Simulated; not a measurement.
# Rock-salt BaO, displaced supercell (64 atoms): a short ab initio trajectory

How do the atoms of rock-salt BaO, displaced supercell (64 atoms) move, and what local order do they keep?

Main program and level: unnamed code; Kohn-Sham DFT, PBE, PAW (set soft_2), plane waves.

### Step 1. The starting structure

The cell holds 64 atoms: 32 Ba and 32 O. Cell: a = 11.078 Å, b = 11.078 Å, c = 11.078 Å, α = 90.0°, β = 90.0°, γ = 90.0°. It derives from BaO (rock-salt), repeated 2×2×2. Rock-salt BaO (a = 5.539 Å), 2 x 2 x 2 conventional cells; every coordinate displaced by a Gaussian of 0.09 Å.

Before any run, some limits are plain. The Brillouin zone is sampled at Γ only, in a cell whose shortest periodic width is 11 Å. No spin–orbit coupling is included, so levels derived from the heavy atoms are approximate.

### Step 2. Single point at the start

The forces at the start show how far the geometry lies from a minimum of this functional.

Input file input.yaml:

```yaml
crystal:
  lattice:
    - [11.078, 0.0, 0.0]
    - [0.0, 11.078, 0.0]
    - [0.0, 0.0, 11.078]
  atoms:
    - { symbol: Ba, position: [0.98544, 0.99107, 0.99005] }
    - { symbol: O, position: [0.25312, 0.00844, 0.98432] }
    - { symbol: Ba, position: [0.00451, 0.25347, 0.25191] }
    - { symbol: O, position: [0.2611, 0.24825, 0.26972] }
    [... 54 atom lines left out ...]
    - { symbol: Ba, position: [0.51041, 0.74519, 0.74537] }
    - { symbol: O, position: [0.73439, 0.76468, 0.74804] }
    - { symbol: Ba, position: [0.76691, 0.48804, 0.74706] }
    - { symbol: O, position: [0.49404, 0.49481, 0.74581] }
    - { symbol: Ba, position: [0.72896, 0.75366, 0.50585] }
    - { symbol: O, position: [0.49728, 0.76059, 0.49668] }
kpoints:
  mp_grid: { grid: [1, 1, 1] }
hamiltonian:
  xc: pbe
scf:
  occupations: { method: fermi_dirac, width: 0.025 }
output:
  forces: true
  stress: true
```

Command:

```sh
> dft run input.yaml --threads 4 --pin off --max-ram 8192MiB --backend cpu --events-out ev --progress --plain --runs-dir out
```

Elapsed: 11 s, on 4 threads of Arm Neoverse V2, shared host; peak memory 1.5 GiB.

The run gave:

| Property | Result |
| --- | --- |
| free energy | -208617.7831 eV |
| free energy per atom | -3259.6529 eV/atom |
| SCF cycles | 9 |
| pressure | 3.224 GPa |
| r.m.s. force component | 0.5113 eV/Å |
| longest force | 1.851 eV/Å |
| Fermi energy | 9.756 eV |

The r.m.s. force component of 0.51 eV/Å and the pressure of 3.2 GPa set the starting point.

Length of the force by element:

| element | coordination | atoms | mean length of the force (eV/Å) | spread | least | most |
| --- | --- | --- | --- | --- | --- | --- |
| Ba | all | 32 | 0.975 | 0.347 | 0.500 | 1.85 |
| O | all | 32 | 0.648 | 0.278 | 0.0905 | 1.24 |

### Step 3. Dynamics at 300 K

A Nosé–Hoover thermostat steers the temperature while disturbing the dynamics little. The time step is 1.0 fs.

input.yaml: that of step 2 with these lines changed.

```diff
@@ -16 +16,8 @@
   stress: true
+md:
+  timestep: 1.0
+  n_steps: 280
+  ensemble: nvt_nose_hoover
+  temperature: 300
+  initial_velocities: maxwell_boltzmann
+  seed: 8487
```

Run time: 25 min. Hardware: 4 threads; peak memory 1.6 GiB.

The program notes that the SCF threshold is loose for the stress and it switched symmetry off.

Rows from the run:

| time (fs) | T (K) | potential (meV/atom) | conserved (meV/atom) |
| --- | --- | --- | --- |
| 0.0 | 300 | 0.0 | 0.00 |
| 19.0 | 388 | -11.4 | -0.01 |
| 37.0 | 341 | -6.3 | 0.00 |
| 56.0 | 371 | -11.6 | -0.01 |
| 75.0 | 396 | -17.4 | -0.01 |
| 93.0 | 392 | -20.1 | -0.01 |
| 112.0 | 367 | -20.5 | -0.01 |
| 131.0 | 300 | -14.3 | -0.01 |
| 149.0 | 336 | -20.2 | -0.01 |
| 168.0 | 349 | -23.2 | -0.01 |
| 187.0 | 306 | -19.0 | -0.01 |
| 205.0 | 295 | -18.6 | -0.01 |
| 224.0 | 324 | -23.4 | -0.01 |
| 243.0 | 305 | -22.1 | -0.01 |
| 261.0 | 323 | -25.5 | -0.01 |
| 280.0 | 291 | -22.8 | -0.01 |

Mean square displacement from the first frame to the last: Ba 0.056 Å², O 0.074 Å².

Table of mean square displacement by time lag:

| time lag (fs) | Ba (Å²) | O (Å²) |
| --- | --- | --- |
| 1.0 | 6.9e-6 | 5.2e-5 |
| 6.0 | 2.5e-4 | 0.00184 |
| 12.0 | 9.9e-4 | 0.00722 |
| 18.0 | 0.00222 | 0.0156 |
| 24.0 | 0.00392 | 0.0263 |
| 29.0 | 0.00567 | 0.0363 |
| 35.0 | 0.00814 | 0.0487 |
| 41.0 | 0.0110 | 0.0608 |
| 47.0 | 0.0142 | 0.0719 |
| 53.0 | 0.0176 | 0.0815 |
| 58.0 | 0.0207 | 0.0882 |
| 64.0 | 0.0245 | 0.0946 |
| 70.0 | 0.0284 | 0.0993 |
| 76.0 | 0.0325 | 0.103 |
| 82.0 | 0.0366 | 0.105 |
| 87.0 | 0.0399 | 0.106 |
| 93.0 | 0.0439 | 0.107 |
| 99.0 | 0.0477 | 0.108 |
| 105.0 | 0.0513 | 0.109 |
| 111.0 | 0.0547 | 0.109 |
| 116.0 | 0.0573 | 0.109 |
| 122.0 | 0.0601 | 0.109 |
| 128.0 | 0.0625 | 0.107 |
| 134.0 | 0.0646 | 0.105 |
| 140.0 | 0.0663 | 0.101 |

Over the second half of 280 fs the temperature averages 318 K with swings of 18 K r.m.s. The conserved energy stays within 0.01 meV/atom. From first frame to last O has the largest mean square displacement, 0.074 Å² at the end; the farthest move is 0.49 Å. The run spans 0.28 ps, too short for its means to be equilibrium values.

### Step 4. Local order late in the run

The g(r) is a mean over the second half; what follows it is taken at the last frame.

Bonds before and after, by the cutoffs listed below:

| pair | bonds before | bonds after | mean before (Å) | mean after (Å) | spread before (Å) | spread after (Å) |
| --- | --- | --- | --- | --- | --- | --- |
| Ba-O | 192 | 192 | 2.776 | 2.779 | 0.137 | 0.160 |

Density 5.99 g/cm³, 21.24 Å³ an atom.

Mean of 14 frames. Pair distribution functions g(r), in bins of 0.2 Å:

| r (Å) | total | Ba-Ba | Ba-O | O-O |
| --- | --- | --- | --- | --- |
| 2.30 | 0.03 | 0.00 | 0.06 | 0.00 |
| 2.50 | 1.54 | 0.00 | 3.08 | 0.00 |
| 2.70 | 2.50 | 0.00 | 5.00 | 0.00 |
| 2.90 | 1.73 | 0.00 | 3.45 | 0.00 |
| 3.10 | 0.77 | 0.00 | 1.55 | 0.00 |
| 3.30 | 0.07 | 0.00 | 0.14 | 0.01 |
| 3.50 | 0.10 | 0.00 | 0.00 | 0.40 |
| 3.70 | 1.20 | 1.97 | 0.00 | 2.82 |
| 3.90 | 3.69 | 8.50 | 0.00 | 6.25 |
| 4.10 | 1.46 | 2.58 | 0.00 | 3.25 |
| 4.30 | 0.28 | 0.17 | 0.21 | 0.50 |
| 4.50 | 0.42 | 0.00 | 0.83 | 0.01 |
| 4.70 | 0.99 | 0.00 | 1.98 | 0.00 |
| 4.90 | 1.00 | 0.00 | 2.00 | 0.00 |
| 5.10 | 0.38 | 0.03 | 0.75 | 0.01 |
| 5.30 | 0.33 | 0.50 | 0.10 | 0.60 |
| 5.50 | 0.84 | 1.75 | 0.02 | 1.56 |
| 5.70 | 0.63 | 0.95 | 0.26 | 1.05 |
| 5.90 | 0.88 | 0.07 | 1.69 | 0.08 |
| 6.10 | 1.83 | 0.00 | 3.66 | 0.00 |
| 6.30 | 1.72 | 0.01 | 3.39 | 0.09 |
| 6.50 | 1.16 | 0.61 | 1.38 | 1.26 |
| 6.70 | 2.05 | 4.30 | 0.20 | 3.49 |
| 6.90 | 1.65 | 3.53 | 0.01 | 3.04 |
| 7.10 | 0.31 | 0.36 | 0.00 | 0.90 |
| 7.30 | 0.01 | 0.01 | 0.00 | 0.05 |
| 7.50 | 0.09 | 0.12 | 0.00 | 0.22 |
| 7.70 | 0.62 | 1.18 | 0.05 | 1.18 |

Bonds by pair of elements; cutoffs follow the first minimum of g(r), held within bounds set by covalent radii, and pairs that aren't listed don't count as bonded:

| pair A-B | cutoff (Å) | bonds | mean length (Å) | spread (Å) | shortest (Å) | B about A | A about B |
| --- | --- | --- | --- | --- | --- | --- | --- |
| Ba-O | 3.62 | 192 | 2.78 | 0.16 | 2.45 | 6 | 6 |

How many atoms have how many bonded neighbours:

| element | mean | 6 |
| --- | --- | --- |
| Ba | 6 | 32 |
| O | 6 | 32 |

Bond angles, per cent of each kind in bins of 5°:

| angle (°) | Ba-O-Ba | O-Ba-O |
| --- | --- | --- |
| 70–75 | 0.0 | 0.2 |
| 75–80 | 1.5 | 0.8 |
| 80–85 | 10.6 | 11.3 |
| 85–90 | 29.4 | 29.6 |
| 90–95 | 28.1 | 26.3 |
| 95–100 | 8.8 | 10.4 |
| 100–105 | 1.5 | 1.5 |
| 105–110 | 0.2 | 0.0 |
| 110–115 | 0.0 | 0.0 |
| 115–120 | 0.0 | 0.0 |
| 120–125 | 0.0 | 0.0 |
| 125–130 | 0.0 | 0.0 |
| 130–135 | 0.0 | 0.0 |
| 135–140 | 0.0 | 0.0 |
| 140–145 | 0.0 | 0.0 |
| 145–150 | 0.0 | 0.0 |
| 150–155 | 0.0 | 0.0 |
| 155–160 | 0.0 | 0.0 |
| 160–165 | 1.0 | 0.6 |
| 165–170 | 4.8 | 5.0 |
| 170–175 | 9.8 | 8.5 |
| 175–180 | 4.4 | 5.8 |

Bond angles (no mean is given where the spread exceeds 20°):

| angle | count | mean (°) | spread (°) |
| --- | --- | --- | --- |
| Ba-O-Ba | 480 | - | - |
| O-Ba-O | 480 | - | - |

First main peaks of g(r), for some of the pairs, lie near 3.92 Å (Ba-Ba), 2.73 Å (Ba-O) and 3.92 Å (O-O). With the cutoffs above, all Ba atoms have 6 and all O atoms have 6 bonded neighbours.

### Step 5. Single point at the last frame

The last frame is solved again with fuller output, to read the electronic structure of a thermally displaced geometry.

Input file input.yaml:

```yaml
crystal:
  lattice:
    - [11.078, 0.0, 0.0]
    - [0.0, 11.078, 0.0]
    - [0.0, 0.0, 11.078]
  atoms:
    - { symbol: Ba, position: [0.99532, 0.00404, 0.00135] }
    - { symbol: O, position: [0.23605, 0.00788, 0.00089] }
    - { symbol: Ba, position: [0.9907, 0.24881, 0.25909] }
    - { symbol: O, position: [0.23145, 0.24592, 0.25559] }
    [... 54 atom lines left out ...]
    - { symbol: Ba, position: [0.49241, 0.74985, 0.75464] }
    - { symbol: O, position: [0.74732, 0.75076, 0.74514] }
    - { symbol: Ba, position: [0.74931, 0.49859, 0.73804] }
    - { symbol: O, position: [0.48801, 0.5073, 0.73276] }
    - { symbol: Ba, position: [0.74382, 0.75275, 0.49956] }
    - { symbol: O, position: [0.50035, 0.76299, 0.48393] }
kpoints:
  mp_grid: { grid: [1, 1, 1] }
hamiltonian:
  xc: pbe
scf:
  occupations: { method: fermi_dirac, width: 0.025 }
output:
  forces: true
  stress: true
  populations: true
  dos:
    method: { smearing: { sigma: 0.15 } }
    de: 0.1
    projected: { site_lists: { Ba: [Ba], O: [O] } }
  eigenvalues: true
  write_density: true
  write_potential: true
  volumetric_format: npy
  elf: true
```

Wall time 16 s (4 threads); peak memory 1.5 GiB.

Read from the output:

| Item | Value |
| --- | --- |
| free energy | -208619.2426 eV |
| free energy per atom | -3259.6757 eV/atom |
| SCF cycles | 8 |
| pressure | 2.943 GPa |
| r.m.s. force component | 0.3492 eV/Å |
| longest force | 1.422 eV/Å |
| Fermi energy | 9.773 eV |
| gap (highest filled to lowest empty level) | 1.957 eV |
| spilling of the projection | 0.02373 |

Length of the force by element:

| element | coordination | atoms | mean length of the force (eV/Å) | spread | least | most |
| --- | --- | --- | --- | --- | --- | --- |
| Ba | all | 32 | 0.648 | 0.297 | 0.244 | 1.42 |
| O | all | 32 | 0.430 | 0.196 | 0.0623 | 0.973 |

States in the cell by windows of 1 eV, zero at the Fermi level; the larger projections on atomic orbitals stand beside the total:

| from (eV) | to (eV) | total | O p | Ba p | O s |
| --- | --- | --- | --- | --- | --- |
| -18 | -17 | 9.5 | 0.0 | 1.2 | 7.8 |
| -17 | -16 | 53.2 | 0.0 | 4.4 | 44.9 |
| -16 | -15 | 1.3 | 0.0 | 0.0 | 1.1 |
| -15 | -14 | 0.0 | 0.0 | 0.0 | 0.0 |
| -14 | -13 | 4.7 | 0.3 | 4.3 | 0.0 |
| -13 | -12 | 65.7 | 2.7 | 61.8 | 0.9 |
| -12 | -11 | 121.3 | 1.8 | 113.1 | 5.8 |
| -11 | -10 | 0.3 | 0.0 | 0.3 | 0.0 |
| -10 | -4 | 0.0 | 0.0 | 0.0 | 0.0 |
| -4 | -3 | 9.4 | 7.1 | 0.1 | 0.0 |
| -3 | -2 | 87.6 | 76.1 | 0.9 | 0.1 |
| -2 | -1 | 91.2 | 82.3 | 4.0 | 0.0 |
| -1 | 0 | 3.9 | 3.5 | 0.2 | 0.0 |
| 0 | 1 | 1.6 | 0.1 | 0.0 | 0.0 |
| 1 | 2 | 12.4 | 0.3 | 0.0 | 0.0 |
| 2 | 3 | 10.3 | 0.3 | 0.0 | 0.4 |
| 3 | 4 | 59.9 | 3.2 | 0.3 | 0.5 |

The stored curve holds about 448 of the 512 electrons; the rest, give or take the few that broadening carries across the Fermi level, lie in deeper levels below its range.

The levels nearest the highest filled one (over half full), pooled over k-points and spins:

| level less the highest filled one (eV) | occupation |
| --- | --- |
| -0.217 | 2 |
| -0.182 | 2 |
| -0.167 | 2 |
| -0.119 | 2 |
| -0.0634 | 2 |
| 0 | 2 |
| 1.96 | 0 |
| 2.01 | 0 |
| 2.09 | 0 |
| 2.78 | 0 |
| 2.81 | 0 |
| 2.86 | 0 |

### Step 6. What came out

| Property | Result |
| --- | --- |
| mean temperature, second half | 318.3 K |
| temperature swing, second half | 17.87 K |
| mean pressure, second half | 3.523 GPa |
| slope of the conserved energy against time, by least squares | -0.0146 meV/atom/ps |
| free energy per atom | -3259.6757 eV/atom |
| density | 5.993 g/cm³ |
| pressure | 2.943 GPa |
| r.m.s. force component | 0.3492 eV/Å |
| gap (highest filled to lowest empty level) | 1.957 eV |
| wall time of the 3 DFT runs | 25 min |

Over the second half of 280 fs the temperature averages 318 K with swings of 18 K r.m.s. The conserved energy stays within 0.01 meV/atom. The run spans 0.28 ps, too short for its means to be equilibrium values. With the cutoffs above, all Ba atoms have 6 and all O atoms have 6 bonded neighbours. Between filled and empty levels lie 1.96 eV at Γ alone; the mesh holds the band edges only if they fold onto it, so the gap at this level can be narrower or closed.

Caveats: The pressure of 2.9 GPa is that of one thermal frame at a volume set beforehand, without the kinetic term.

[Logs are printed without paths, hosts, clocks, repeated set-up lines and the standing remarks that a program may print on its own settings, such as how far it seeks lower states.]

[Hosts, paths, dates, database ids (printed as entryN), source tags and the programs' standing remarks are cut or masked in the printed files.]
